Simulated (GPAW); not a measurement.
## Work function of Cr2NOS MXene monolayer at several levels

Wanted: work functions and dipole of Cr2NOS MXene monolayer, with the cost of each level.

Program: GPAW 26.7.0. Level of theory: GPAW, PAW setups; layer in a repeated cell with vacuum, relaxation of atoms and in-plane cell, in the first sound run; inputs show where later runs differ. Results are calculated unless marked as measured.

Most raw output is cut from this account.

## Step 1: The starting structure

The cell holds 5 atoms: 1 S, 2 Cr, 1 N and 1 O. Cell: a = 2.764 Å, b = 2.764 Å, c = 20.890 Å, α = 90.0°, β = 90.0°, γ = 120.0°. Vacuum lies along c.

## Step 2: Relaxation

Forces are removed first; all later runs use this geometry.

File run.py:

```python
import json
import numpy as np
from ase import Atoms
from ase.filters import FrechetCellFilter
from ase.optimize import BFGS
from gpaw import GPAW, PW

slab = Atoms(
    ['S', 'Cr', 'N', 'Cr', 'O'],
    positions=[
        [-0.00000, 1.59607, 8.00000],
        [1.38224, 0.79804, 9.65746],
        [0.00000, 0.00000, 10.74824],
        [-0.00000, 1.59607, 11.83903],
        [1.38224, 0.79804, 12.88997]],
    cell=[[2.76448, 0.0, 0.0], [-1.38224, 2.39411, 0.0], [0.0, 0.0, 20.89]],
    pbc=[True, True, True],
    magmoms=[0.0, 2.0, 0.0, 2.0, 0.0])

slab.calc = GPAW(mode=PW(600), xc='PBE', kpts={'size': (12, 12, 1), 'gamma': True},
                 occupations={'name': 'fermi-dirac', 'width': 0.05}, nbands='160%',
                 convergence={'density': 1e-05}, maxiter=200,
                 symmetry={'tolerance': 1e-3}, txt='slab.txt')
result = {}
# The in-plane cell is free; stress needs a cell that repeats along all three vectors
path = []
opt = BFGS(FrechetCellFilter(slab, mask=[1, 1, 0, 0, 0, 1]), maxstep=0.2)
opt.attach(lambda: path.append((slab.get_potential_energy(), slab.positions.tolist(), slab.get_forces().tolist())))
result['relaxed'] = bool(opt.run(fmax=0.02, steps=45))
result['path'] = path
result['cell'] = slab.cell.tolist()
print('in-plane lattice', slab.cell.cellpar().round(4)[[0, 1, 5]])
energy = slab.get_potential_energy()
fermi = slab.calc.get_fermi_level()
v = slab.calc.get_electrostatic_potential().mean((0, 1)) - fermi
n = slab.calc.get_pseudo_density().mean((0, 1))
L = slab.cell[2, 2]
z = np.arange(len(v)) * L / len(v)
low, high = slab.positions[:, 2].min(), slab.positions[:, 2].max()
below, above = np.interp([low - 5.8, high + 5.8], z, v)
slopes = [np.interp(x, z, np.gradient(v, z)) for x in (low - 5.8, high + 5.8)]
eps = np.array([[slab.calc.get_eigenvalues(k, s) for k in range(len(slab.calc.get_ibz_k_points()))]
                for s in range(slab.calc.get_number_of_spins())]) - fermi
top, bottom = eps[eps < 0].max(), eps[eps > 0].min()
dipole = slab.get_dipole_moment()[2]
print(f'energy {energy:.4f} eV, Fermi level {fermi:.4f} eV, dipole {dipole:.5f} e A')
print(f'potential 5.8 A off the faces, from the Fermi level: lower {below:.4f} eV, upper {above:.4f} eV')
print(f'slope of the potential there: lower {slopes[0]:.5f}, upper {slopes[1]:.5f} eV/A')
print(f'nearest levels on the mesh: {top:.4f} and {bottom:.4f} eV')
print('magnetic moment', round(slab.get_magnetic_moment(), 3))
result.update(energy=energy, fermi=fermi, dipole=dipole, below=below, above=above, slopes=slopes, edges=[top, bottom],
              z=z.tolist(), v=v.tolist(), n=n.tolist(), positions=slab.positions.tolist(),
              forces=slab.get_forces(apply_constraint=False).tolist(), moments=slab.get_magnetic_moments().tolist())
json.dump(result, open('result.json', 'w'))
```

Run with:

```console
$ OMP_NUM_THREADS=1 OPENBLAS_NUM_THREADS=1 python run.py
```

Wall time 51 min (1 thread of Arm Neoverse V1, shared host); peak memory 0.82 GiB.

This step gave:

* dipole along the normal: -0.09741 e·Å
* levels nearest the Fermi level on the mesh: -0.04737, 0.008620 eV from the Fermi level
* site moments: -0.02549, 0.4535, -0.005406, 2.452, -0.01982 μB
* sum of the site moments: 2.855 μB

The electrostatic potential energy of an electron (without an applied field's), less the Fermi level, planar mean oscillates, so the rows of the table below give means over windows of 0.5 Å about each position, cut where the curve ends. Its maxima inside the range that stand out by 2 % of the span (Å: eV): 8.79: -5.68, 10.27: -7.74, 11.23: -5.43, 12.53: -11.1, 14.80: 6.40. Its minima: 8.01: -23.8, 9.57: -18.3, 10.71: -14.2, 12.01: -18.2, 12.88: -12.9.

The electrostatic potential energy of an electron (without an applied field's), less the Fermi level, planar mean by z; means over each step:

z (Å), electrostatic potential energy of an electron (without an applied field's), less the Fermi level, planar mean (eV) and a bar from the least value:
```
      0.0        5.7 #############################
      0.5        5.7 #############################
      1.0        5.6 #############################
      1.5        5.6 #############################
      2.0        5.5 #############################
      2.5        5.4 #############################
      3.0        5.4 #############################
      3.5        5.3 #############################
      4.0        5.3 #############################
      4.5        5.2 #############################
      5.0        5.1 #############################
      5.5        5.1 #############################
      6.0        4.9 ############################
      6.5        4.4 ############################
      7.0        1.9 #########################
      7.5       -8.1 ##############
      8.0      -21.3 
      8.5       -9.6 #############
      9.0       -8.7 ##############
      9.5      -17.0 #####
     10.0      -10.9 ###########
     10.5      -11.1 ###########
     11.0       -8.4 ##############
     11.5       -9.4 #############
     12.0      -17.0 #####
     12.5      -12.3 ##########
     13.0       -9.3 #############
     13.5        2.6 ##########################
     14.0        5.9 ##############################
     14.5        6.4 ##############################
     15.0        6.4 ##############################
     15.5        6.3 ##############################
     16.0        6.3 ##############################
     16.5        6.2 ##############################
     17.0        6.2 ##############################
     17.5        6.1 ##############################
     18.0        6.1 ##############################
     18.5        6.0 ##############################
     19.0        5.9 ##############################
     19.5        5.9 #############################
     20.0        5.8 #############################
     20.5        5.8 #############################
```

The pseudo valence density, planar mean oscillates, so the rows of the table below give means over windows of 0.5 Å about each position, cut where the curve ends. Its maxima inside the range that stand out by 2 % of the span (Å: e/Å³): 7.66: 0.483, 8.36: 0.567, 9.57: 0.641, 10.62: 0.784, 12.88: 1.05. Its minima: 8.01: 0.451, 9.05: 0.456, 9.92: 0.549, 11.49: 0.447.

The pseudo valence density, planar mean by z; means over each step:

| z (Å) | pseudo valence density, planar mean (e/Å³) |
| --- | --- |
| 4.5 | 6.3e-5 |
| 5.0 | 3.0e-4 |
| 5.5 | 0.00141 |
| 6.0 | 0.00711 |
| 6.5 | 0.0362 |
| 7.0 | 0.161 |
| 7.5 | 0.405 |
| 8.0 | 0.482 |
| 8.5 | 0.530 |
| 9.0 | 0.474 |
| 9.5 | 0.598 |
| 10.0 | 0.577 |
| 10.5 | 0.737 |
| 11.0 | 0.650 |
| 11.5 | 0.487 |
| 12.0 | 0.641 |
| 12.5 | 0.809 |
| 13.0 | 0.910 |
| 13.5 | 0.318 |
| 14.0 | 0.0476 |
| 14.5 | 0.00718 |
| 15.0 | 0.00115 |
| 15.5 | 1.9e-4 |
| 16.0 | 3.4e-5 |

Site moment by atom:

| atom | site moment (μB) |
| --- | --- |
| S1 | -0.03 |
| Cr2 | 0.45 |
| N3 | -0.01 |
| Cr4 | 2.45 |
| O5 | -0.02 |

The relaxation lowered the energy of the cell by 0.977 eV (energies extrapolated to zero smearing; the optimiser's log prints free energies). The largest force left on a free atom is 0.0089 eV/Å.

## Step 3: Plane waves, PBE

The work function is the vacuum plateau of the electrostatic potential less the Fermi level; a dipole layer lets the two faces have plateaus of their own.

This step: GPAW, PAW setups; slab in vacuum (GPAW 26.7.0).

run.py, as its differences from that of step 2:

```diff
@@ -3,4 +3,2 @@
 from ase import Atoms
-from ase.filters import FrechetCellFilter
-from ase.optimize import BFGS
 from gpaw import GPAW, PW
@@ -10,24 +8,17 @@
     positions=[
-        [-0.00000, 1.59607, 8.00000],
-        [1.38224, 0.79804, 9.65746],
-        [0.00000, 0.00000, 10.74824],
-        [-0.00000, 1.59607, 11.83903],
-        [1.38224, 0.79804, 12.88997]],
-    cell=[[2.76448, 0.0, 0.0], [-1.38224, 2.39411, 0.0], [0.0, 0.0, 20.89]],
-    pbc=[True, True, True],
+        [0.00000, 1.68299, 8.00000],
+        [1.45752, 0.84150, 9.56367],
+        [0.00000, -0.00000, 10.70672],
+        [0.00000, 1.68299, 12.00972],
+        [1.45752, 0.84150, 12.92824]],
+    cell=[[2.91503, -0.0, 0.0], [-1.45752, 2.52449, 0.0], [0.0, 0.0, 20.9282]],
+    pbc=[True, True, False],
     magmoms=[0.0, 2.0, 0.0, 2.0, 0.0])
 
-slab.calc = GPAW(mode=PW(600), xc='PBE', kpts={'size': (12, 12, 1), 'gamma': True},
+slab.calc = GPAW(mode=PW(500), xc='PBE', kpts={'size': (12, 12, 1), 'gamma': True},
                  occupations={'name': 'fermi-dirac', 'width': 0.05}, nbands='160%',
                  convergence={'density': 1e-05}, maxiter=200,
+                 poissonsolver={'dipolelayer': 'xy'},
                  symmetry={'tolerance': 1e-3}, txt='slab.txt')
 result = {}
-# The in-plane cell is free; stress needs a cell that repeats along all three vectors
-path = []
-opt = BFGS(FrechetCellFilter(slab, mask=[1, 1, 0, 0, 0, 1]), maxstep=0.2)
-opt.attach(lambda: path.append((slab.get_potential_energy(), slab.positions.tolist(), slab.get_forces().tolist())))
-result['relaxed'] = bool(opt.run(fmax=0.02, steps=45))
-result['path'] = path
-result['cell'] = slab.cell.tolist()
-print('in-plane lattice', slab.cell.cellpar().round(4)[[0, 1, 5]])
 energy = slab.get_potential_energy()
```

Elapsed: 3.1 min, on 1 thread; peak memory 0.29 GiB.

This step gave:

```
dipole along the normal                    : -0.06650 e·Å
levels nearest the Fermi level on the mesh : -0.04534, 0.008166 eV from the Fermi level
upper work function                        : 6.568 eV
lower work function                        : 4.936 eV
site moments                               : -0.02586, 0.4591, -0.005959, 2.448, -0.02082 μB
```

The electrostatic potential energy of an electron (without an applied field's), less the Fermi level, planar mean oscillates, so the rows of the table below give means over windows of 1.36 Å about each position, cut where the curve ends. Its maxima inside the range that stand out by 2 % of the span (Å: eV): 8.8: -5.72, 10.3: -7.73, 11.2: -5.45, 12.6: -11.0. Its minima: 8.0: -23.7, 9.6: -18.3, 10.7: -14.1, 12.0: -18.2, 12.9: -13.0.

Electrostatic potential energy of an electron (without an applied field's), less the Fermi level, planar mean against z; means over each step:

z (Å), electrostatic potential energy of an electron (without an applied field's), less the Fermi level, planar mean (eV) and a bar from the least value:
```
     0.68        5.1 ############################
     2.04        4.9 ###########################
     3.40        4.9 ###########################
     4.76        4.9 ###########################
     6.12        4.6 ###########################
     7.48       -8.7 ######
     8.84      -11.3 ##
    10.20      -12.4 
    11.56      -11.5 #
    12.92       -7.9 #######
    14.28        6.1 #############################
    15.64        6.6 ##############################
    17.00        6.6 ##############################
    18.36        6.6 ##############################
    19.72        6.6 ##############################
```

The pseudo valence density, planar mean oscillates, so the rows of the table below give means over windows of 0.5 Å about each position, cut where the curve ends. Its maxima inside the range that stand out by 2 % of the span (Å: e/Å³): 7.75: 0.480, 8.33: 0.566, 9.69: 0.627, 10.66: 0.780, 12.79: 1.02. Its minima: 7.94: 0.440, 8.91: 0.455, 10.08: 0.552, 11.43: 0.447.

Table of pseudo valence density, planar mean by z; means over each step:

| z (Å) | pseudo valence density, planar mean (e/Å³) |
| --- | --- |
| 4.5 | 6.7e-5 |
| 5.0 | 3.0e-4 |
| 5.5 | 0.00146 |
| 6.0 | 0.00709 |
| 6.5 | 0.0345 |
| 7.0 | 0.157 |
| 7.5 | 0.398 |
| 8.0 | 0.481 |
| 8.5 | 0.531 |
| 9.0 | 0.474 |
| 9.5 | 0.591 |
| 10.0 | 0.580 |
| 10.5 | 0.730 |
| 11.0 | 0.662 |
| 11.5 | 0.485 |
| 12.0 | 0.636 |
| 12.5 | 0.802 |
| 13.0 | 0.906 |
| 13.5 | 0.345 |
| 14.0 | 0.0513 |
| 14.5 | 0.00799 |
| 15.0 | 0.00118 |
| 15.5 | 2.0e-4 |
| 16.0 | 3.6e-5 |

Site moment by atom:

| atom | site moment (μB) |
| --- | --- |
| S1 | -0.03 |
| Cr2 | 0.46 |
| N3 | -0.01 |
| Cr4 | 2.45 |
| O5 | -0.02 |

Force by atom:

| atom | x (eV/Å) | y (eV/Å) | z (eV/Å) | size |
| --- | --- | --- | --- | --- |
| S1 | 0.0000 | 0.0000 | -0.0055 | 0.0055 |
| Cr2 | 0.0000 | 0.0000 | -0.0337 | 0.0337 |
| N3 | 0.0000 | 0.0000 | -0.0700 | 0.0700 |
| Cr4 | 0.0000 | 0.0000 | 0.0285 | 0.0285 |
| O5 | 0.0000 | 0.0000 | 0.0732 | 0.0732 |

The potential is flat to 0.001 eV/Å where it is read, so the vacuum is wide enough.

## Step 4: Self-consistent run: xc = "revPBE"

The same geometry under revPBE, to see how far the functional moves the levels against the vacuum.

run.py, as its differences from that of step 3:

```diff
@@ -17,3 +17,3 @@
 
-slab.calc = GPAW(mode=PW(500), xc='PBE', kpts={'size': (12, 12, 1), 'gamma': True},
+slab.calc = GPAW(mode=PW(500), xc='revPBE', kpts={'size': (12, 12, 1), 'gamma': True},
                  occupations={'name': 'fermi-dirac', 'width': 0.05}, nbands='160%',
```

Elapsed: 3.3 min, on 1 thread; peak memory 0.29 GiB.

Numbers from this step:

| Quantity | Value |
| --- | --- |
| dipole along the normal | -0.06569 e·Å |
| levels nearest the Fermi level on the mesh | -0.04171, 0.001911 eV from the Fermi level |
| upper work function | 6.455 eV |
| lower work function | 4.843 eV |
| site moments | -0.02899, 0.4689, -0.008511, 2.469, -0.02672 μB |
| sum of the site moments | 2.873 μB |

The electrostatic potential energy of an electron (without an applied field's), less the Fermi level, planar mean oscillates, so the rows of the table below give means over windows of 1.36 Å about each position, cut where the curve ends. Its maxima inside the range that stand out by 2 % of the span (Å: eV): 8.8: -5.78, 10.3: -7.79, 11.2: -5.53, 12.6: -11.1. Its minima: 8.0: -23.8, 9.6: -18.3, 10.7: -14.2, 12.0: -18.3, 12.9: -13.1.

Table of electrostatic potential energy of an electron (without an applied field's), less the Fermi level, planar mean by z; means over each step:

| z (Å) | electrostatic potential energy of an electron (without an applied field's), less the Fermi level, planar mean (eV) |
| --- | --- |
| 0.68 | 4.96 |
| 2.04 | 4.84 |
| 3.40 | 4.84 |
| 4.76 | 4.84 |
| 6.12 | 4.53 |
| 7.48 | -8.77 |
| 8.84 | -11.3 |
| 10.20 | -12.4 |
| 11.56 | -11.6 |
| 12.92 | -7.94 |
| 14.28 | 5.98 |
| 15.64 | 6.45 |
| 17.00 | 6.45 |
| 18.36 | 6.45 |
| 19.72 | 6.45 |

The pseudo valence density, planar mean oscillates, so the rows of the table below give means over windows of 0.5 Å about each position, cut where the curve ends. Its maxima inside the range that stand out by 2 % of the span (Å: e/Å³): 7.75: 0.480, 8.33: 0.567, 9.69: 0.628, 10.66: 0.780, 12.79: 1.02. Its minima: 7.94: 0.440, 8.91: 0.455, 10.08: 0.552, 11.43: 0.447.

The pseudo valence density, planar mean by z; means over each step:

z (Å), pseudo valence density, planar mean (e/Å³) and a bar:
```
      4.5       0.00 
      5.0       0.00 
      5.5       0.00 
      6.0       0.01 
      6.5       0.03 #
      7.0       0.16 #####
      7.5       0.40 #############
      8.0       0.48 ################
      8.5       0.53 ##################
      9.0       0.47 ################
      9.5       0.59 ####################
     10.0       0.58 ###################
     10.5       0.73 ########################
     11.0       0.66 ######################
     11.5       0.48 ################
     12.0       0.64 #####################
     12.5       0.80 ###########################
     13.0       0.91 ##############################
     13.5       0.35 ###########
     14.0       0.05 ##
     14.5       0.01 
     15.0       0.00 
     15.5       0.00 
     16.0       0.00
```

Force by atom:

| atom | x (eV/Å) | y (eV/Å) | z (eV/Å) | size |
| --- | --- | --- | --- | --- |
| S1 | 0.000 | 0.000 | -0.180 | 0.180 |
| Cr2 | 0.000 | 0.000 | -0.117 | 0.117 |
| N3 | 0.000 | 0.000 | -0.086 | 0.086 |
| Cr4 | 0.000 | 0.000 | 0.000 | 0.000 |
| O5 | 0.000 | 0.000 | 0.375 | 0.375 |

The upper face's work function is 6.455 eV, against 6.568 eV in the first plane-wave PBE run at this geometry.

## Step 5: Self-consistent run: xc = "LDA"

The same geometry under LDA, to see how far the functional moves the levels against the vacuum.

run.py, as its differences from that of step 4:

```diff
@@ -17,3 +17,3 @@
 
-slab.calc = GPAW(mode=PW(500), xc='revPBE', kpts={'size': (12, 12, 1), 'gamma': True},
+slab.calc = GPAW(mode=PW(500), xc='LDA', kpts={'size': (12, 12, 1), 'gamma': True},
                  occupations={'name': 'fermi-dirac', 'width': 0.05}, nbands='160%',
```

Run time: 3.2 min. Hardware: 1 thread; peak memory 0.28 GiB.

Numbers from this step:

```
dipole along the normal                    : -0.06549 e·Å
levels nearest the Fermi level on the mesh : -0.01679, 0.01870 eV from the Fermi level
upper work function                        : 6.774 eV
lower work function                        : 5.168 eV
site moments                               : -0.01833, 0.2823, -0.002272, 2.343, -0.01528 μB
sum of the site moments                    : 2.589 μB
```

The electrostatic potential energy of an electron (without an applied field's), less the Fermi level, planar mean oscillates, so the rows of the table below give means over windows of 1.36 Å about each position, cut where the curve ends. Its maxima inside the range that stand out by 2 % of the span (Å: eV): 8.8: -5.46, 10.3: -7.47, 11.2: -5.17, 12.6: -10.8. Its minima: 8.0: -23.5, 9.6: -18.0, 10.7: -13.9, 12.0: -18.0, 12.9: -12.8.

Table of electrostatic potential energy of an electron (without an applied field's), less the Fermi level, planar mean by z; means over each step:

| z (Å) | electrostatic potential energy of an electron (without an applied field's), less the Fermi level, planar mean (eV) |
| --- | --- |
| 0.68 | 5.28 |
| 2.04 | 5.17 |
| 3.40 | 5.17 |
| 4.76 | 5.16 |
| 6.12 | 4.84 |
| 7.48 | -8.53 |
| 8.84 | -11.0 |
| 10.20 | -12.1 |
| 11.56 | -11.2 |
| 12.92 | -7.67 |
| 14.28 | 6.30 |
| 15.64 | 6.77 |
| 17.00 | 6.77 |
| 18.36 | 6.77 |
| 19.72 | 6.77 |

The upper face's work function is 6.774 eV, against 6.568 eV in the first plane-wave PBE run at this geometry.

## Step 6: OptPBE vdW: xc = "optPBE-vdW"

The same geometry under optPBE-vdW, to see how far the functional moves the levels against the vacuum (the van der Waals functionals take revPBE setups).

run.py, as its differences from that of step 5:

```diff
@@ -17,3 +17,3 @@
 
-slab.calc = GPAW(mode=PW(500), xc='LDA', kpts={'size': (12, 12, 1), 'gamma': True},
+slab.calc = GPAW(mode=PW(500), xc='optPBE-vdW', kpts={'size': (12, 12, 1), 'gamma': True},
                  occupations={'name': 'fermi-dirac', 'width': 0.05}, nbands='160%',
```

Elapsed: 3.6 min, on 1 thread; peak memory 0.44 GiB.

Numbers from this step:

```
dipole along the normal                    : -0.06814 e·Å
levels nearest the Fermi level on the mesh : -0.04006, 0.003922 eV from the Fermi level
upper work function                        : 6.859 eV
lower work function                        : 5.188 eV
site moments                               : -0.02476, 0.4546, -0.005986, 2.450, -0.01750 μB
sum of the site moments                    : 2.856 μB
```

The electrostatic potential energy of an electron (without an applied field's), less the Fermi level, planar mean oscillates, so the rows of the table below give means over windows of 1.36 Å about each position, cut where the curve ends. Its maxima inside the range that stand out by 2 % of the span (Å: eV): 8.8: -5.69, 10.3: -7.64, 11.2: -5.39, 12.6: -10.9. Its minima: 8.0: -23.6, 9.6: -18.2, 10.7: -14.0, 12.0: -18.1, 12.9: -12.8.

Electrostatic potential energy of an electron (without an applied field's), less the Fermi level, planar mean against z; means over each step:

| z (Å) | electrostatic potential energy of an electron (without an applied field's), less the Fermi level, planar mean (eV) |
| --- | --- |
| 0.68 | 5.31 |
| 2.04 | 5.19 |
| 3.40 | 5.19 |
| 4.76 | 5.18 |
| 6.12 | 4.83 |
| 7.48 | -8.61 |
| 8.84 | -11.2 |
| 10.20 | -12.3 |
| 11.56 | -11.4 |
| 12.92 | -7.70 |
| 14.28 | 6.35 |
| 15.64 | 6.85 |
| 17.00 | 6.86 |
| 18.36 | 6.86 |
| 19.72 | 6.86 |

The upper face's work function is 6.859 eV, against 6.568 eV in the first plane-wave PBE run at this geometry.

(Part 1 of 2 ends here.)

[Logs are printed without paths, hosts, clocks, repeated set-up lines and the standing remarks that a program may print on its own settings, such as how far it seeks lower states.]

[Hosts, paths, dates, database ids (printed as entryN), source tags and the programs' standing remarks are cut or masked in the printed files.]
